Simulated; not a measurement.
# What CdCl2 (model cell, started as fluorite) distorts into, part 2 of 2

Aim: this structure of CdCl2 (model cell, started as fluorite) is to be tested for unstable modes, and one is followed downhill.

DFT LDA, scalar-relativistic, plane waves, PAW.

So far, highest frequency on the path or at a solved wavevector (cm⁻¹): step 2 (the dispersion) 265. Also lowest frequency on the path (cm⁻¹): step 2 -149.

The structure was built from a prototype and need not be the compound's stable phase.

### 4. The mode frozen in, largest atomic shift 0.45 Å

The atoms are moved along the unstable eigenvector, the largest shift by 0.45 Å, with the cell fixed.

input.yaml

```yaml
crystal:
  lattice:
    - [0.0, 0.0, -6.3685686179]
    - [6.3685686179, 0.0, 0.0]
    - [3.184284309, -6.3685686179, -3.184284309]
  atoms:
    - { symbol: Cd, position: [0.5, 0.5, 0.0] }
    - { symbol: Cd, position: [0.0, 0.0, 0.0] }
    - { symbol: Cd, position: [0.25, 0.75, 0.5] }
    - { symbol: Cd, position: [0.75, 0.25, 0.5] }
    - { symbol: Cl, position: [0.625, 0.6956595197, 0.25] }
    - { symbol: Cl, position: [0.125, 0.0543404803, 0.25] }
    - { symbol: Cl, position: [0.3043404803, 0.875, 0.75] }
    - { symbol: Cl, position: [0.9456595197, 0.375, 0.75] }
    - { symbol: Cl, position: [0.4456595197, 0.375, 0.75] }
    - { symbol: Cl, position: [0.8043404803, 0.875, 0.75] }
    - { symbol: Cl, position: [0.125, 0.5543404803, 0.25] }
    - { symbol: Cl, position: [0.625, 0.1956595197, 0.25] }
kpoints:
  mp_grid: { grid: [4, 4, 4] }
hamiltonian:
  xc: lda
scf:
  occupations: { method: gaussian, width: 0.02 }
output:
  forces: true
  stress: true
  eigenvalues: true
```

Command:

```
dft run input.yaml --threads 4 --pin off --max-ram 7168MiB --backend cpu --events-out ev --progress --plain --runs-dir out
```

Numbers of over 12 decimals in the logs are rounded to 6 here.

Output:

```text
[...]
Crystal: 12 atoms, lattice volume = 258.301 Å³
Basis set: ecut = 420 eV, 5021 PW (Γ)
Bands: 82, of which v1, the nominal top of the filled ones, is band 68 counted from 1 (67 counted from 0)
Symmetry: 16 space group operations
[...]
k-points: 13 of 64
[...]
k-point 0: bands = [... 64 lower, 5.6789, 5.9902, 5.9902, 5.9921, 8.0581, 9.6835, 10.7765, 11.0844, ... 7 higher]
  k-point 1: bands = [... 64 lower, 5.7222, 5.9467, 5.9648, 5.9648, 8.8158, 9.5065, 10.4183, 10.6271, ... 7 higher]
  k-point 2: bands = [... 64 lower, 5.9057, 5.9057, 5.9331, 5.9331, 9.6365, 9.6365, 9.9396, 9.9396, ... 7 higher]
  k-point 12: bands = [... 64 lower, 5.2933, 5.2933, 5.2933, 5.2933, 10.3183, 10.3183, 10.3183, 10.3183, ... 7 higher]
[key lines of the parts left out:]
SCF converged after 7 iterations
Free energy (F): -40835.179938 eV
Fermi energy:    7.034603 eV
P = ⅓ Tr σ = 1.8325 GPa (18.325 kbar)
```

Elapsed: 3.2 s, on 4 threads of Intel Xeon Platinum 8488C (Sapphire Rapids), shared host; peak memory 0.84 GiB; 12 s of CPU time.

Numbers from this step:

| Quantity | Value |
| --- | --- |
| pressure | 1.832 GPa |
| gap on the k-mesh | 2.047 eV |
| energy from the undistorted cell | -65.52 meV/atom |

The energy, extrapolated to zero smearing, is -65.52 meV/atom against the undistorted cell.

The run ends at a pressure of 1.83 GPa, with forces up to 0.100 eV/Å.

### 5. Energy along the mode, all amplitudes (two of the runs are shown above)

An imaginary frequency means negative curvature, so the energy should fall and then rise again as anharmonic terms take over.

This step gave:

```yaml
depth_at_the_lowest_point_sampled: 65.52 meV/atom
largest_atomic_shift_at_that_point: 0.45 Å
```

Energy from the parent against largest atomic shift:

```
largest atomic shift (Å)  energy from the parent (meV/atom)
                   0.000                                  0
                   0.040                              -1.12
                   0.080                              -4.38
                   0.140                              -12.7
                   0.220                              -28.0
                   0.320                              -48.2
                   0.450                              -65.5
                   0.600                              -60.3
```

Displacement at unit largest shift by atom:

```
atom  x (Å)  y (Å)  z (Å)  size
 Cd1   0.00   0.00   0.00  0.00
 Cd2   0.00   0.00   0.00  0.00
 Cd3   0.00   0.00   0.00  0.00
 Cd4   0.00   0.00   0.00  0.00
 Cl5   1.00   0.00   0.00  1.00
 Cl6  -1.00   0.00   0.00  1.00
 Cl7   0.00   0.00   1.00  1.00
 Cl8   0.00   0.00  -1.00  1.00
 Cl9   0.00   0.00  -1.00  1.00
Cl10   0.00   0.00   1.00  1.00
Cl11  -1.00   0.00   0.00  1.00
Cl12   1.00   0.00   0.00  1.00
```

The lowest of the steps tried is at 0.45 Å, 65.5 meV/atom below the parent; the bottom of the well need not coincide with a step.

### 6. Relaxation from the frozen mode

Starting from the lowest point found, all atoms and the cell are let go, so that strain and other modes of the same symmetry can join in.

input.yaml: that of step 4 with these lines changed.

```diff
@@ -23,3 +23,3 @@
 scf:
-  occupations: { method: gaussian, width: 0.02 }
+  occupations: { method: fixed }
 output:
@@ -28 +28,6 @@
   eigenvalues: true
+relax:
+  adjacent_minimum: "off"
+  f_tol: 0.002
+  max_steps: 120
+  cell: { stress_tol: 0.03 }
```

Output:

```text
[...]
Crystal: 12 atoms, lattice volume = 258.301 Å³
Basis set: ecut = 420 eV, 5021 PW (Γ)
Bands: 82, of which v1, the nominal top of the filled ones, is band 68 counted from 1 (67 counted from 0)
Symmetry: 16 space group operations
[...]
k-points: 13 of 64
[...]
SCF iter   1: F=—  HF=-40835.241878 eV  |F-HF|=—  |Δ(HF+E_count)|=         —  Δρ=9.04e-3  dr2=1.77e-1  ethr=1.77e-3  ⟨swp⟩=5.0  Hψ=3322  notcnv=0  defer=150
[...]
SCF iter   7: F=-40835.179938 eV  HF=-40835.179938 eV  |F-HF|=9.77e-9  |Δ(HF+E_count)|=   4.33e-7  Δρ=3.14e-6  dr2=2.44e-8  ethr=7.35e-11  ⟨swp⟩=12.3  Hψ=5674  notcnv=0
SCF 1 converged in 7 iterations: F = -40835.179938 eV  dr2 = 2.44e-8
[...]
relax step   1: F+E_penalty+E_count = -40835.17993843 eV  Δ(F+E_penalty+E_count) = +0.000e0 eV  max|allowed force component| = 9.950e-2 eV/Å  Δτ_max = 0.0000 Å  P = +1.833 GPa  Ω = 258.301 Å³  (7 SCF iters, dr2 threshold 1.00e-7 eV, accepted)
Crystal: 12 atoms, lattice volume = 280.000 Å³
Basis set: ecut = 420 eV, 5485 PW (Γ)
[...]
iter 1 solved again at ethr=7.98e-5 eV; its pass at ethr=3.10e-3 eV (dr2=1.09e-1 eV) is discarded
[...]
SCF iter   6: F=-40835.272438 eV  HF=-40835.272437 eV  |F-HF|=8.65e-7  |Δ(HF+E_count)|=   1.10e-5  Δρ=1.73e-5  dr2=9.88e-7  ethr=8.82e-10  ⟨swp⟩=10.2  Hψ=5569  notcnv=0
SCF 2 converged in 6 iterations: F = -40835.272438 eV  dr2 = 9.88e-7
relax step   2: F+E_penalty+E_count = -40835.27243778 eV  Δ(F+E_penalty+E_count) = -9.250e-2 eV  max|allowed force component| = 1.043e-1 eV/Å  Δτ_max = 0.1102 Å  P = -1.682 GPa  Ω = 280.000 Å³  energy of the carried Pulay correction = -1.789e-3 eV  (6 SCF iters, dr2 threshold 1.20e-6 eV, accepted)
Crystal: 12 atoms, lattice volume = 273.856 Å³
Basis set: ecut = 420 eV, 5325 PW (Γ)
[...]
SCF iter   5: F=-40835.308882 eV  HF=-40835.308882 eV  |F-HF|=4.23e-7  |Δ(HF+E_count)|=   1.22e-6  Δρ=1.43e-5  dr2=8.33e-7  ethr=8.82e-10  ⟨swp⟩=7.7  Hψ=5436  notcnv=0
SCF 3 converged in 5 iterations: F = -40835.308882 eV  dr2 = 8.33e-7
relax step   3: F+E_penalty+E_count = -40835.30888193 eV  Δ(F+E_penalty+E_count) = -3.644e-2 eV  max|allowed force component| = 7.821e-2 eV/Å  Δτ_max = 0.0198 Å  P = -0.768 GPa  Ω = 273.856 Å³  energy of the carried Pulay correction = -1.297e-3 eV  (5 SCF iters, dr2 threshold 1.20e-6 eV, accepted)
[...]
relax step   4: F+E_penalty+E_count = -40835.32358034 eV  Δ(F+E_penalty+E_count) = -1.470e-2 eV  max|allowed force component| = 9.381e-3 eV/Å  Δτ_max = 0.0407 Å  P = +0.065 GPa  Ω = 272.384 Å³  energy of the carried Pulay correction = -1.178e-3 eV  (4 SCF iters, dr2 threshold 1.20e-6 eV, accepted)
[...]
relax step   5: F+E_penalty+E_count = -40835.32407316 eV  Δ(F+E_penalty+E_count) = -4.928e-4 eV  max|allowed force component| = 3.618e-4 eV/Å  Δτ_max = 0.0063 Å  P = -0.003 GPa  Ω = 272.252 Å³  energy of the carried Pulay correction = -1.167e-3 eV  (5 SCF iters, dr2 threshold 6.59e-8 eV, accepted)
[...]
SCF iter   6: F=-40835.325132 eV  HF=-40835.325132 eV  |F-HF|=0.00e0  |Δ(HF+E_count)|=  4.37e-11  Δρ=4.81e-8  dr2=8.72e-12  ethr=1.00e-12  ⟨swp⟩=11.8  Hψ=5090  notcnv=0
SCF 6 converged in 6 iterations: F = -40835.325132 eV  dr2 = 8.72e-12
relax step   6: F+E_penalty+E_count = -40835.32513221 eV  Δ(F+E_penalty+E_count) = -1.059e-3 eV  max|allowed force component| = 3.639e-4 eV/Å  Δτ_max = 0.0000 Å  P = -0.004 GPa  Ω = 272.252 Å³  stress off target by 8.29e-3 GPa  SCF on the basis re-selected at this cell (its energy is not comparable with the rows above)  (6 SCF iters)
basis re-selected at this cell: Δ(F+E_penalty+E_count) = -1.059e-3 eV, ΔP = -0.001 GPa vs the last step (what re-selecting the basis moved, of the pressure what is left beyond the Pulay correction that the steps carried, after the strain that the cell walked since its last selection, with what the two solves' SCF thresholds leave and, on support functions, any second-order correction that the steps lacked; it is no m [...]
SCF converged after 6 iterations
Free energy (F): -40835.325132 eV
[...]
Internal energy: -40835.325132 eV  (E = F + TS)
E sigma→0 (E₀):  -40835.325132 eV
Fermi energy:    5.171686 eV
[...]
--- Forces (eV/Å), atoms counted from 1 ---
  atom   1  Cd    -0.00000000    -0.00000000     0.00000000
  atom   2  Cd    -0.00000000    -0.00000000     0.00000000
  atom   3  Cd     0.00000000     0.00000000    -0.00000000
  atom   4  Cd     0.00000000     0.00000000    -0.00000000
  atom   5  Cl    -0.00036386    -0.00000000     0.00000000
  atom   6  Cl     0.00036386     0.00000000    -0.00000000
  atom   7  Cl    -0.00000000     0.00000000    -0.00036386
  atom   8  Cl     0.00000000    -0.00000000     0.00036386
  atom   9  Cl     0.00000000    -0.00000000     0.00036386
  atom  10  Cl    -0.00000000     0.00000000    -0.00036386
  atom  11  Cl     0.00036386     0.00000000    -0.00000000
  atom  12  Cl    -0.00036386    -0.00000000     0.00000000
  max |Σ_I F_I| component: 4.34e-18 eV/Å
--- Stress (GPa, compression-positive) ---
       -0.008288      -0.000000      -0.000000
       -0.000000       0.003094       0.000000
       -0.000000       0.000000      -0.008288
  P = ⅓ Tr σ = -0.0045 GPa (-0.045 kbar)
--- Band table (eV; the first three rows and the last of 13) ---
  k-point 0: bands = [... 64 lower, 4.9755, 5.0716, 5.1551, 5.1551, 7.2265, 8.8048, 10.4427, 10.8424, ... 10 higher]
  k-point 1: bands = [... 64 lower, 4.7983, 5.0249, 5.1564, 5.1564, 7.9738, 8.7875, 10.0960, 10.1343, ... 10 higher]
  k-point 2: bands = [... 64 lower, 5.1497, 5.1497, 5.1717, 5.1717, 9.1511, 9.1511, 9.1794, 9.1794, ... 10 higher]
  k-point 12: bands = [... 64 lower, 4.6755, 4.6755, 4.6755, 4.6755, 9.4679, 9.4679, 9.4679, 9.4679, ... 10 higher]
--- Relaxed structure (5 steps of the walk, 5 accepted, 1 SCFs on fresh bases) ---
  F+E_penalty+E_count = -40835.32513221 eV   max|allowed force component| = 3.639e-4 eV/Å   (the final SCF, on the basis selected at the relaxed cell)
  cell:  # Å, volume = 272.2519 Å³
    - [1.466937260860446e-17, 2.5745837369212595e-11, -6.558542]
    - [6.558542, 2.574583980912255e-11, -1.4669372608594884e-17]
    - [3.279271, -6.329310, -3.279271]
  atoms:
    - { symbol: Cd, position: [0.5, 0.5, 0] }
    - { symbol: Cd, position: [1.1349511824220141e-18, 1.3619414188851738e-19, 0] }
    - { symbol: Cd, position: [0.250000, 0.750000, 0.500000] }
    - { symbol: Cd, position: [0.75, 0.250000, 0.500000] }
    - { symbol: Cl, position: [0.625000, 0.715266, 0.250000] }
    - { symbol: Cl, position: [0.125000, 0.034734, 0.250000] }
    - { symbol: Cl, position: [0.284734, 0.875000, 0.750000] }
    - { symbol: Cl, position: [0.965266, 0.375000, 0.750000] }
    - { symbol: Cl, position: [0.465266, 0.375000, 0.75] }
    - { symbol: Cl, position: [0.784734, 0.875000, 0.750000] }
    - { symbol: Cl, position: [0.125000, 0.534734, 0.250000] }
    - { symbol: Cl, position: [0.625000, 0.215266, 0.250000] }
```

Elapsed: 24 s, on 4 threads; peak memory 0.89 GiB; 91 s of CPU time.

Relaxation path:

```
step  energy less that of the first step (eV)  largest force component (eV/Å)  pressure (GPa)  volume (Å³)
   1                                   0.0000                          0.0995            1.83       258.30
   2                                  -0.0925                          0.1043           -1.68       280.00
   3                                  -0.1289                          0.0782           -0.77       273.86
   4                                  -0.1436                          0.0094            0.07       272.38
   5                                  -0.1441                          0.0004            0.00       272.25
  6*                                  -0.1452                          0.0004            0.00       272.25
```

Relaxation steps marked * repeat the geometry before them on a plane-wave basis chosen anew for their cell, so energy and pressure can jump there.

The run keeps the 16 symmetry operations that it works with, so distortions that break them were not tested.

```
conventional cell, symmetrised  before   after  change
                         a (Å)   6.369   6.559  +3.0 %
                         b (Å)   6.369   6.559  +3.0 %
                         c (Å)  12.737  12.659  -0.6 %
              volume (Å³/atom)   21.53   22.69  +5.4 %
```

The atoms that moved most (Å, as changes of fractional coordinates times the final cell):

```
atom      dx     dy      dz  length
 Cl7   0.000  0.000   0.129   0.129
Cl10   0.000  0.000   0.129   0.129
 Cl8   0.000  0.000  -0.129   0.129
 Cl9   0.000  0.000  -0.129   0.129
 Cl6  -0.129  0.000   0.000   0.129
Cl12   0.129  0.000   0.000   0.129
Cl11  -0.129  0.000   0.000   0.129
 Cl5   0.129  0.000   0.000   0.129
```

The relaxed structure:

```xyz
12
Lattice="0.0000 0.0000 -6.5585 6.5585 0.0000 0.0000 3.2793 -6.3293 -3.2793" Properties=species:S:1:pos:R:3 pbc="T T T"
Cd    3.2793    0.0000   -3.2793
Cd    0.0000    0.0000    0.0000
Cd    6.5585   -3.1647   -3.2793
Cd    3.2793   -3.1647   -6.5585
Cl    5.5109   -1.5823   -4.9189
Cl    1.0476   -1.5823   -1.6396
Cl    8.1982   -4.7470   -4.3269
Cl    4.9189   -4.7470   -8.7902
Cl    4.9189   -4.7470   -5.5109
Cl    8.1982   -4.7470   -7.6062
Cl    4.3269   -1.5823   -1.6396
Cl    2.2316   -1.5823   -4.9189
```

This step gave:

```yaml
pressure: -0.004494 GPa
gap_on_the_k_mesh: 2.055 eV
volume_per_atom: 22.69 Å³
```

The distorted start has space group I4_1/acd; the relaxation ends in I4_1/acd.

### 7. The phases reached

The phases reached along the modes that were followed are set side by side.

Energies are those of the first relaxation, on the mesh of the frozen mode; space group, volume and gap are those of the last relaxation. Phases, by row:

```
                    mode frozen in  space group  energy from parent (meV/atom)  volume (Å³/atom)  gap on mesh (eV)  lowest zone-centre optical mode (cm⁻¹)  largest shift (Å)
                            parent        Fm-3m                              0             21.52             1.443                                       –                  –
    q = (0, -0.5, -0.5), 149i cm⁻¹     P4_2/nmc                         -125.5             23.05             2.523                                    24.8              0.637
q = (0.25, -0.5, -0.25), 127i cm⁻¹     I4_1/acd                         -77.62             22.69             2.055                                       –              0.592
```

### 8. Outcome

| Item | Value |
| --- | --- |
| unstable mode of the parent | q = (0.25, -0.5, -0.25), 127i cm⁻¹ |
| depth at the lowest point sampled | 65.5 meV/atom |
| largest atomic shift at that point | 0.45 Å |
| space group reached (within 0.01 Å) | I4_1/acd |
| energy gained over the parent (first relaxation, on the mesh of the frozen mode) | 77.6 meV/atom |
| volume per atom, phase reached | 22.7 Å³ |
| gap on the k-mesh, phase reached | 2.05 eV |

In words: Along this mode the structure falls into I4_1/acd, 77.6 meV/atom below the parent. At the parent's cell the well is 65.52 meV/atom deep on the steps tried, with its lowest point at a shift of 0.45 Å. Relaxing atoms and cell changes the gain by +12.10 meV/atom against the lowest step (energies at zero smearing). The modes of the phase reached were not computed on this path. Of the 2 patterns followed to their end from this parent, this one ends 47.9 meV/atom above the lowest, P4_2/nmc. Each path keeps the symmetry of its pattern, so a lower phase may lie along a pattern not tried. The program warns that the interpolation holds no quadrupole term, so branches close to Γ can be off in this crystal. The starting cell was built on a prototype and not taken from a measurement, so the phase need not exist.

[Logs are printed without paths, hosts, clocks, repeated set-up lines and the standing remarks that a program may print on its own settings, such as how far it seeks lower states.]

[Hosts, paths, dates, database ids (printed as entryN), source tags and the programs' standing remarks are cut or masked in the printed files.]
